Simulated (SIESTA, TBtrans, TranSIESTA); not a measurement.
# Sc chain with one bond drawn out by 0.9 Å: electron transport, part 4 of 4

Aim: the current through Sc chain with one bond drawn out by 0.9 Å as the bias grows, with the potential solved under bias. The current runs along the third cell vector; the first and last atoms are layers of the leads.

SIESTA 5.4.2, TranSIESTA 5.4.2 and TBtrans 5.4.2; LDA, numerical atomic orbitals (DZP), PseudoDojo norm-conserving files converted to PSML; Green functions with half-infinite leads (the session's first sound run).

So far, transmission at the Fermi level: step 4 (T(E) at 0 V) 1.66; step 6 (bias 0.25 V) 1.32; step 8 (bias 0.5 V) 1.18; step 10 (bias 0.75 V) 0.882.

### 12. Transmission and current under bias, bias 1 V

This step: LDA, numerical atomic orbitals (DZP), PseudoDojo norm-conserving files converted to PSML; open system by non-equilibrium Green functions (TBtrans 5.4.2).

File TBT.fdf:

```
TS.Voltage 1.0 eV
%block TBT.k
  1 0 0 0.0
  0 1 0 0.0
  0 0 1 0.0
%endblock TBT.k
%block TBT.Contour.line
  from -2.0125 eV to 2.0125 eV
  delta 0.025 eV
  method mid-rule
%endblock TBT.Contour.line
TBT.T.Bulk true
TBT.DOS.Gf true
TBT.T.Eig 3
TBT.Elecs.Eta 0.0001 eV
TBT.DOS.A true
TBT.Current.Orb true
%include DEV.fdf
```

The run is started by

```
$ OMP_NUM_THREADS=1 mpirun -n 2 tbtrans TBT.fdf > main.tbt1.out
```

The log of the run:

```text
[set-up: chosen lines alone; mixer, timer, moment and ruler lines and repeats of a warning are left out throughout]
                           *  WELCOME TO TBtrans  *
reinit: Reading from file TBT.fdf
reinit: System Label: DEV
tbt: Number of transport k-points = 1
tbt: Electronic temperature (reference)             =  300.0000 K
tbt: Voltage                                        =    1.0000 Volts
tbt:           >> Electrodes <<
tbt: >> Left
tbt:   Chemical shift                               =    0.500000 eV
tbt:   Electronic temperature                       =  300.000000 K
[...]
tbt:   Chemical shift                               =   -0.500000 eV
tbt:   Electronic temperature                       =  300.000000 K
tbt:   Electrode self-energy imaginary Eta          =  0.1000E-03 eV
ts:              >> TBtrans contour <<
 Left principal cell is perfect!
 Right principal cell is perfect!
Region (4): [A]-device
  [ 4 -- 7 ]
  [ 1 -- 3 ]
  [ 4 -- 5 ]
  [ 8 -- 10 ]
  [ 6 -- 7 ]
Region (3): [TRI] device region
tbt: [memory] sum of electrode and sparse: 721.156 kB
tbt: Estimated file size of DEV.TBT.nc: 2.741 MB
[...]
Currents (ensure entire Fermi function window):
Left -> Right, V [V] / I [A]:  1.00000     V / 0.364018E-04 A
Left -> Right, V [V] / P [W]:  1.00000     V / -.179300E-04 W
```

Wall time 2.4 s (2 MPI ranks of Arm Neoverse V2, shared host); peak memory 0.2 GiB.

One spin; bias 1 V. The transmission by energy, zero at the mean Fermi level:

```tsv
energy (eV)	transmission
-2.000	0.643
-1.800	0.719
-1.600	0.774
-1.400	0.825
-1.200	0.875
-1.000	0.919
-0.800	0.954
-0.600	0.972
-0.400	0.988
-0.325	0.992
-0.200	0.663
0.000	0.956
0.200	0.980
0.400	0.986
0.550	1.00
0.600	1.00
0.800	0.922
1.000	0.627
1.200	0.799
1.300	0.928
1.400	0.798
1.600	0.298
1.800	0.0669
2.000	3.1e-5
```

The current is 72.8 μA for both spins, so I/V is 0.940 G0. TBtrans prints one spin, half of that. It rests on the potential of the step before, which overshoots the leads' levels, so it shares that doubt. By hand: Landauer's sum over the window from -0.5 to 0.5 eV: T at five even points is 0.977, 0.962, 0.956, 0.982, 1.00, Simpson's rule gives a mean of 0.972, and I ≈ 77.48 µS × 0.972 × 1 V = 75.3 μA, with sharp Fermi edges.

### 13. Self-consistent junction under bias, bias 1.25 V

This step: LDA, numerical atomic orbitals (DZP), PseudoDojo norm-conserving files converted to PSML; open system by non-equilibrium Green functions (TranSIESTA 5.4.2).

The bias moves on to 1.25 V from the last converged density.

File DEV.fdf:

```
SystemLabel DEV
NumberOfAtoms 10
NumberOfSpecies 1
%block ChemicalSpeciesLabel
  1 21 Sc
%endblock ChemicalSpeciesLabel
LatticeConstant 1.0 Ang
%block LatticeVectors
  9.000000 0.000000 0.000000
  0.000000 9.000000 0.000000
  0.000000 0.000000 28.900000
%endblock LatticeVectors
AtomicCoordinatesFormat Ang
%block AtomicCoordinatesAndAtomicSpecies
  4.500000 4.500000 1.400000 1
  4.500000 4.500000 4.200000 1
  4.500000 4.500000 7.000000 1
  4.500000 4.500000 9.800000 1
  4.500000 4.500000 12.600000 1
  4.500000 4.500000 16.300000 1
  4.500000 4.500000 19.100000 1
  4.500000 4.500000 21.900000 1
  4.500000 4.500000 24.700000 1
  4.500000 4.500000 27.500000 1
%endblock AtomicCoordinatesAndAtomicSpecies
XC.Functional LDA
XC.Authors PW92
PAO.BasisSize DZP
PAO.EnergyShift 0.01 Ry
PAO.SplitNorm 0.15
Mesh.Cutoff 300 Ry
ElectronicTemperature 300 K
Spin non-polarized
MaxSCFIterations 120
SCF.MustConverge true
SCF.DM.Tolerance 0.002
SCF.H.Tolerance 0.03 eV
TS.SCF.DM.Tolerance 0.0001
TS.SCF.H.Tolerance 3.675e-04 Ry
SCF.Mixer.Method Pulay
SCF.Mixer.Weight 0.1
SCF.Mixer.History 4
WriteMullikenPop 1
%block kgrid.MonkhorstPack
  1 0 0 0.0
  0 1 0 0.0
  0 0 6 0.0
%endblock kgrid.MonkhorstPack
%block TS.Elecs
  Left
  Right
%endblock TS.Elecs
%block TS.Elec.Left
  HS ELEC.TSHS
  DM-init bulk
  chemical-potential Left
  semi-inf-direction -A3
  electrode-position 1
  bulk true
  Eta 0.0001 eV
  Out-of-core true
  tbt.Out-of-core false
%endblock TS.Elec.Left
%block TS.Elec.Right
  HS ELEC.TSHS
  DM-init bulk
  chemical-potential Right
  semi-inf-direction +A3
  electrode-position end -1
  bulk true
  Eta 0.0001 eV
  Out-of-core true
  tbt.Out-of-core false
%endblock TS.Elec.Right
%block TS.ChemPots
  Left
  Right
%endblock TS.ChemPots
%block TS.ChemPot.Left
  mu V/2
  contour.eq
    begin
      C-Left
      T-Left
    end
%endblock TS.ChemPot.Left
%block TS.Contour.C-Left
  part circle
  from -70.0 eV + V/2 to -10 kT + V/2
  points 40
  method g-legendre
%endblock TS.Contour.C-Left
%block TS.Contour.T-Left
  part tail
  from prev to inf
  points 10
  method g-fermi
%endblock TS.Contour.T-Left
%block TS.ChemPot.Right
  mu -V/2
  contour.eq
    begin
      C-Right
      T-Right
    end
%endblock TS.ChemPot.Right
%block TS.Contour.C-Right
  part circle
  from -70.0 eV - V/2 to -10 kT - V/2
  points 40
  method g-legendre
%endblock TS.Contour.C-Right
%block TS.Contour.T-Right
  part tail
  from prev to inf
  points 10
  method g-fermi
%endblock TS.Contour.T-Right
TS.Elecs.Neglect.Principal true
TS.Contours.Eq.Pole 2.5 eV
%block TS.Contours.nEq
  neq
%endblock TS.Contours.nEq
%block TS.Contour.nEq.neq
  part line
  from -|V|/2 - 5 kT to |V|/2 + 5 kT
  delta 0.02 eV
  method mid-rule
%endblock TS.Contour.nEq.neq
SaveElectrostaticPotential true
DM.UseSaveDM true
SolutionMethod transiesta
TS.Voltage 1.25 eV
TS.SCF.dQ.Converge false
TS.Contours.nEq.Eta 0.005 eV
```

The run is started by

```
$ OMP_NUM_THREADS=1 mpirun -n 2 siesta DEV.fdf > main.scf1.25.out
```

The log of the run:

```text
[...]
initatomlists: Number of atoms, orbitals, and projectors:     10   190   180
siesta: k-grid: Number of k-points = 4
ts: Voltage                                         =    1.2500 Volts
Attempting to read DM, EDM from TSDE file... Succeeded...
InitMesh: MESH = 96 x 96 x 320 = 2949120
[...]
iscf     Eharris(eV)        E_KS(eV)     FreeEng(eV)     dDmax    Ef(eV) dHmax(eV)
[...]
ts-scf:   29   -16396.746165   -16396.748798   -16396.748798  0.000476 -2.486354  0.011698
ts-q:    43.378    32.294     0.702    32.294     0.599 -0.269E-01
[...]
ts-q:    43.379    32.294     0.702    32.294     0.599 -0.253E-01
ts-scf:   32   -16396.751159   -16396.750680   -16396.750680  0.000065 -2.486354  0.004907
[...]
SCF Convergence by DM+H criterion
max |DM_out - DM_in|         :     0.0000650704
max |H_out - H_in|      (eV) :     0.0049073894
     Q(TS) - Q(dev)          :    -0.0252890695
SCF cycle converged after 32 iterations
Total charge                  [Q]  :    109.97471
Excess charge                [dQ]  : -2.52891E-02
siesta:         Total =  -13114.900268
siesta:         Fermi =      -2.486354
dhscf: Vacuum level (max, mean) =    0.363434   -0.234709 eV
Job completed
```

Wall time 32 s (2 MPI ranks); peak memory 0.78 GiB.

Electrostatic, mean over the points within 1.5 Å of the atoms' projections. Potential energy less that at 0 V, bias 1.25 V against z:

```tsv
z (Å)	potential energy less that at 0 V, bias 1.25 V (eV)
0	0.624
1	0.612
2	0.600
3	0.587
4	0.576
5	0.571
6	0.581
7	0.587
8	0.572
9	0.521
10	0.508
11	0.512
12	0.601
13	0.571
14	0.290
15	0.00871
16	-0.551
17	-0.636
18	-0.496
19	-0.469
20	-0.584
21	-0.681
22	-0.740
23	-0.663
24	-0.621
25	-0.607
26	-0.606
27	-0.611
28	-0.620
```

The open region is not held to a fixed charge; it ends 0.025 electron under neutrality, which is small. The potential overshoots the leads' levels inside the junction.

### 14. Transmission and current under bias, bias 1.25 V

This step: LDA, numerical atomic orbitals (DZP), PseudoDojo norm-conserving files converted to PSML; open system by non-equilibrium Green functions (TBtrans 5.4.2).

TBT.fdf: that of step 12 with these lines changed.

```diff
@@ -1,2 +1,2 @@
-TS.Voltage 1.0 eV
+TS.Voltage 1.25 eV
 %block TBT.k
```

The run is started by

```
$ OMP_NUM_THREADS=1 mpirun -n 2 tbtrans TBT.fdf > main.tbt1.25.out
```

The log of the run:

```text
[set-up: chosen lines alone; mixer, timer, moment and ruler lines and repeats of a warning are left out throughout]
                           *  WELCOME TO TBtrans  *
reinit: Reading from file TBT.fdf
reinit: System Label: DEV
tbt: Number of transport k-points = 1
tbt: Electronic temperature (reference)             =  300.0000 K
tbt: Voltage                                        =    1.2500 Volts
tbt:           >> Electrodes <<
tbt: >> Left
tbt:   Chemical shift                               =    0.625000 eV
tbt:   Electronic temperature                       =  300.000000 K
[...]
tbt:   Chemical shift                               =   -0.625000 eV
tbt:   Electronic temperature                       =  300.000000 K
tbt:   Electrode self-energy imaginary Eta          =  0.1000E-03 eV
ts:              >> TBtrans contour <<
 Left principal cell is perfect!
 Right principal cell is perfect!
Region (4): [A]-device
  [ 4 -- 7 ]
  [ 1 -- 3 ]
  [ 4 -- 5 ]
  [ 8 -- 10 ]
  [ 6 -- 7 ]
Region (3): [TRI] device region
tbt: [memory] sum of electrode and sparse: 721.156 kB
tbt: Estimated file size of DEV.TBT.nc: 2.741 MB
[...]
Currents (ensure entire Fermi function window):
Left -> Right, V [V] / I [A]:  1.25000     V / 0.472676E-04 A
Left -> Right, V [V] / P [W]:  1.25000     V / -.291571E-04 W
```

It took 2.3 s on 2 MPI ranks; peak memory 0.2 GiB.

One spin; bias 1.25 V. Transmission against energy, zero at the mean Fermi level:

```tsv
energy (eV)	transmission
-2.000	0.874
-1.900	0.900
-1.800	0.906
-1.700	0.909
-1.600	0.913
-1.500	0.918
-1.400	0.924
-1.300	0.930
-1.200	0.937
-1.100	0.942
-1.000	0.947
-0.900	0.950
-0.800	0.951
-0.700	0.947
-0.600	0.933
-0.500	0.936
-0.400	0.950
-0.300	0.962
-0.200	0.971
-0.100	0.977
0.000	0.983
0.100	0.987
0.200	0.991
0.300	0.994
0.400	0.994
0.500	0.985
0.600	1.05
0.650	1.06
0.700	1.06
0.800	1.03
0.900	0.951
1.000	0.852
1.100	0.923
1.125	0.928
1.200	0.915
1.300	0.844
1.400	0.713
1.500	0.513
1.600	0.259
1.700	4.8e-4
1.800	1.3e-4
1.900	7.9e-5
2.000	5.8e-5
```

The current is 94.5 μA for both spins, so I/V is 0.976 G0. TBtrans prints one spin, half of that. It rests on the potential of the step before, which overshoots the leads' levels, so it shares that doubt.

### 15. Self-consistent junction under bias, bias 1.5 V

This step: LDA, numerical atomic orbitals (DZP), PseudoDojo norm-conserving files converted to PSML; open system by non-equilibrium Green functions (TranSIESTA 5.4.2).

The bias moves on to 1.5 V from the last converged density.

DEV.fdf: that of step 13 with these lines changed.

```diff
@@ -132,3 +132,3 @@
 SolutionMethod transiesta
-TS.Voltage 1.25 eV
+TS.Voltage 1.5 eV
 TS.SCF.dQ.Converge false
```

The run is started by

```
$ OMP_NUM_THREADS=1 mpirun -n 2 siesta DEV.fdf > main.scf1.5.out
```

The log of the run:

```text
[...]
initatomlists: Number of atoms, orbitals, and projectors:     10   190   180
siesta: k-grid: Number of k-points = 4
ts: Voltage                                         =    1.5000 Volts
Attempting to read DM, EDM from TSDE file... Succeeded...
InitMesh: MESH = 96 x 96 x 320 = 2949120
[...]
iscf     Eharris(eV)        E_KS(eV)     FreeEng(eV)     dDmax    Ef(eV) dHmax(eV)
[...]
ts-scf:   33   -16396.148522   -16396.149496   -16396.149496  0.000366 -2.486354  0.001734
ts-q:    43.422    32.294     0.704    32.294     0.559 -0.205E-01
[...]
ts-q:    43.421    32.294     0.704    32.294     0.559 -0.209E-01
ts-scf:   36   -16396.148833   -16396.148345   -16396.148345  0.000057 -2.486354  0.000712
[...]
SCF Convergence by DM+H criterion
max |DM_out - DM_in|         :     0.0000571436
max |H_out - H_in|      (eV) :     0.0007120545
     Q(TS) - Q(dev)          :    -0.0208864946
SCF cycle converged after 36 iterations
Total charge                  [Q]  :    109.97911
Excess charge                [dQ]  : -2.08865E-02
siesta:         Total =  -13114.297932
siesta:         Fermi =      -2.486354
dhscf: Vacuum level (max, mean) =    0.488560   -0.181574 eV
Job completed
```

The job ended after 37 s (2 MPI ranks; peak memory 0.78 GiB).

Electrostatic, mean over the points within 1.5 Å of the atoms' projections. The potential energy less that at 0 V, bias 1.5 V by z:

```tsv
z (Å)	potential energy less that at 0 V, bias 1.5 V (eV)
0	0.749
1	0.734
2	0.719
3	0.705
4	0.693
5	0.688
6	0.699
7	0.712
8	0.692
9	0.626
10	0.592
11	0.557
12	0.698
13	0.741
14	0.468
15	0.218
16	-0.551
17	-0.808
18	-0.575
19	-0.549
20	-0.722
21	-0.836
22	-0.915
23	-0.802
24	-0.746
25	-0.727
26	-0.726
27	-0.733
28	-0.744
```

The open region is not held to a fixed charge; it ends 0.021 electron under neutrality, which is small. The potential overshoots the leads' levels inside the junction.

### 16. Side by side

Results by setting:

```tsv
bias (V)	excess charge of the open region (e)
0.25	-0.0148
0.5	-0.0148
0.75	0.00682
1	0.017
1.25	-0.0253
1.5	-0.0209
```

The potential energy less that at 0 V (0.25) oscillates, so the rows of the table below give means over windows of 2 Å about each position, cut where the curve ends. Its maxima inside the range that stand out by 2 % of the span (Å: eV): 11.6: 0.126, 12.9: 0.0842, 19.0: -0.0845, 25.3: -0.120. Its minima: 9.8: 0.0607, 12.6: 0.0744, 16.0: -0.126, 21.9: -0.138.

The runs together. The potential energy less that at 0 V by z; means over each step:

```tsv
z (Å)	0.25 (eV)	0.5 (eV)	0.75 (eV)	1 (eV)	1.25 (eV)	1.5 (eV)
0	0.124	0.248	0.375	0.502	0.618	0.742
2	0.120	0.242	0.379	0.513	0.600	0.720
4	0.115	0.237	0.391	0.536	0.577	0.694
6	0.117	0.240	0.403	0.557	0.579	0.698
8	0.105	0.0864	0.186	0.341	0.564	0.682
10	0.0848	0.0845	-0.503	-0.655	0.523	0.603
12	0.106	0.187	-0.0337	0.0581	0.553	0.650
14	0.0138	0.0340	-0.0164	0.0671	0.301	0.488
16	-0.107	-0.219	-0.320	-0.392	-0.436	-0.408
18	-0.0975	-0.198	-0.318	-0.433	-0.525	-0.627
20	-0.109	-0.225	-0.333	-0.455	-0.576	-0.704
22	-0.135	-0.273	-0.412	-0.563	-0.710	-0.871
24	-0.123	-0.247	-0.382	-0.523	-0.626	-0.752
26	-0.120	-0.243	-0.376	-0.511	-0.607	-0.727
28	-0.123	-0.248	-0.377	-0.507	-0.619	-0.743
```

### 17. Transmission and current under bias, bias 1.5 V

This step: LDA, numerical atomic orbitals (DZP), PseudoDojo norm-conserving files converted to PSML; open system by non-equilibrium Green functions (TBtrans 5.4.2).

TBT.fdf: that of step 14 with these lines changed.

```diff
@@ -1,2 +1,2 @@
-TS.Voltage 1.25 eV
+TS.Voltage 1.5 eV
 %block TBT.k
```

The run is started by

```
$ OMP_NUM_THREADS=1 mpirun -n 2 tbtrans TBT.fdf > main.tbt1.5.out
```

The log of the run:

```text
[set-up: chosen lines alone; mixer, timer, moment and ruler lines and repeats of a warning are left out throughout]
                           *  WELCOME TO TBtrans  *
reinit: Reading from file TBT.fdf
reinit: System Label: DEV
tbt: Number of transport k-points = 1
tbt: Electronic temperature (reference)             =  300.0000 K
tbt: Voltage                                        =    1.5000 Volts
tbt:           >> Electrodes <<
tbt: >> Left
tbt:   Chemical shift                               =    0.750000 eV
tbt:   Electronic temperature                       =  300.000000 K
[...]
tbt:   Chemical shift                               =   -0.750000 eV
tbt:   Electronic temperature                       =  300.000000 K
tbt:   Electrode self-energy imaginary Eta          =  0.1000E-03 eV
ts:              >> TBtrans contour <<
 Left principal cell is perfect!
 Right principal cell is perfect!
Region (4): [A]-device
  [ 4 -- 7 ]
  [ 1 -- 3 ]
  [ 4 -- 5 ]
  [ 8 -- 10 ]
  [ 6 -- 7 ]
Region (3): [TRI] device region
tbt: [memory] sum of electrode and sparse: 721.156 kB
tbt: Estimated file size of DEV.TBT.nc: 2.741 MB
[...]
Currents (ensure entire Fermi function window):
Left -> Right, V [V] / I [A]:  1.50000     V / 0.562195E-04 A
Left -> Right, V [V] / P [W]:  1.50000     V / -.417199E-04 W
```

Run time: 2.3 s. Hardware: 2 MPI ranks; peak memory 0.2 GiB.

One spin; bias 1.5 V; set to 0 where a lead has no channel. Table of transmission by energy, zero at the mean Fermi level:

```tsv
energy (eV)	transmission
-2.000	0
-1.900	0.861
-1.800	0.872
-1.700	0.866
-1.600	0.863
-1.500	0.865
-1.400	0.870
-1.300	0.877
-1.200	0.886
-1.100	0.896
-1.000	0.906
-0.900	0.915
-0.800	0.921
-0.700	0.917
-0.600	0.923
-0.500	0.939
-0.400	0.954
-0.300	0.964
-0.200	0.971
-0.100	0.976
0.000	0.980
0.100	0.984
0.200	0.988
0.300	0.992
0.400	0.995
0.450	0.996
0.500	0.995
0.600	0.982
0.700	0.979
0.800	0.875
0.900	0.764
1.000	0.828
1.100	0.847
1.200	0.823
1.300	0.739
1.400	0.554
1.500	0.356
1.600	3.5e-4
1.700	1.4e-4
1.800	8.9e-5
1.900	6.3e-5
2.000	4.8e-5
```

The current is 112 μA for both spins, so I/V is 0.967 G0. TBtrans prints one spin, half of that. It rests on the potential of the step before, which overshoots the leads' levels, so it shares that doubt. By hand: Landauer's sum over the window from -0.75 to 0.75 eV: T at five even points is 0.919, 0.957, 0.980, 0.995, 0.976, Simpson's rule gives a mean of 0.972, and I ≈ 77.48 µS × 0.972 × 1.5 V = 113 μA, with sharp Fermi edges.

### 18. Side by side

Results by setting:

```tsv
bias (V)	current (A, both spins)
0.25	2.58e-5
0.5	4.22e-5
0.75	5.65e-5
1	7.28e-5
1.25	9.45e-5
1.5	1.12e-4
```

The runs together. Transmission against energy, zero at the mean Fermi level:

```tsv
energy (eV)	0.25	0.5	0.75	1	1.25	1.5
-2.0000	0.956	0.921	0.768	0.643	0.874	0
-1.7500	0.975	0.946	0.830	0.733	0.907	0.869
-1.5000	0.979	0.963	0.877	0.799	0.918	0.865
-1.2500	0.978	0.975	0.918	0.863	0.933	0.882
-1.0000	0.972	0.980	0.952	0.919	0.947	0.906
-0.7500	0.964	0.974	0.971	0.960	0.950	0.919
-0.5000	0.953	0.958	0.972	0.977	0.936	0.939
-0.3250	0.944	0.931	0.970	0.992	0.959	0.962
-0.2500	0.937	0.923	0.986	0.962	0.967	0.968
-0.2000	0.927	0.930	0.995	0.663	0.971	0.971
0.0000	1.32	1.18	0.882	0.956	0.983	0.980
0.1000	1.62	1.17	0.951	0.972	0.987	0.984
0.2000	1.56	1.46	1.08	0.980	0.991	0.988
0.2500	1.51	1.44	1.15	0.982	0.993	0.990
0.3250	1.45	1.43	1.27	0.985	0.995	0.993
0.5000	1.33	1.12	1.03	1.00	0.985	0.995
0.5500	1.29	1.11	1.03	1.00	0.955	0.991
0.7500	1.05	1.07	0.985	0.958	1.05	0.976
1.0000	1.00	1.01	0.798	0.627	0.852	0.828
1.2500	0.981	0.954	0.855	0.895	0.887	0.790
1.5000	0.971	0.941	0.774	0.544	0.513	0.356
1.7500	0.794	0.618	0.223	0.119	1.9e-4	1.1e-4
1.8500	0.887	0.550	0.0952	9.6e-5	9.7e-5	7.4e-5
2.0000	0.392	0.298	9.8e-5	3.1e-5	5.8e-5	4.8e-5
```

### 19. Current against voltage

This step: LDA, numerical atomic orbitals (DZP), PseudoDojo norm-conserving files converted to PSML; open system by non-equilibrium Green functions (SIESTA post-processed).

The currents of all voltages are gathered, beside the estimate that a fixed zero-bias T(E) would give.

The current through one cell, both spins by bias:

```tsv
bias (V)	self-consistent (μA)	from the zero-bias transmission (μA)
0.000	0	0
0.250	25.8	29.5
0.500	42.2	55.0
0.750	56.5	78.3
1.000	72.8	101
1.250	94.5	122
1.500	112	143
```

### 20. Summary of results

```
conductance, first run      : 1.60 G₀
current at 1.5 V, first run : 112 μA
```

**Reading.** The junction conducts 1.60 G0 at zero bias and carries 112 μA at 1.5 V. The junction passes 41 % of what the lead's channels allow. At 1.5 V the self-consistent current is 0.79 times what the zero-bias transmission gives. Under bias the potential overshoots the leads' levels inside the junction. The geometry stands as built, unrelaxed. No spin polarisation was allowed, although thin structures of Sc can carry moments. The leads are evenly spaced chains of single atoms, an idealisation: real ones can dimerise or buckle, and some carry moments.

[Logs are printed without paths, hosts, clocks, repeated set-up lines and the standing remarks that a program may print on its own settings, such as how far it seeks lower states.]

[Hosts, paths, dates, database ids (printed as entryN), source tags and the programs' standing remarks are cut or masked in the printed files.]

[The hand estimate by Mott's formula is printed only where it lies within 25 % of the full integral.]
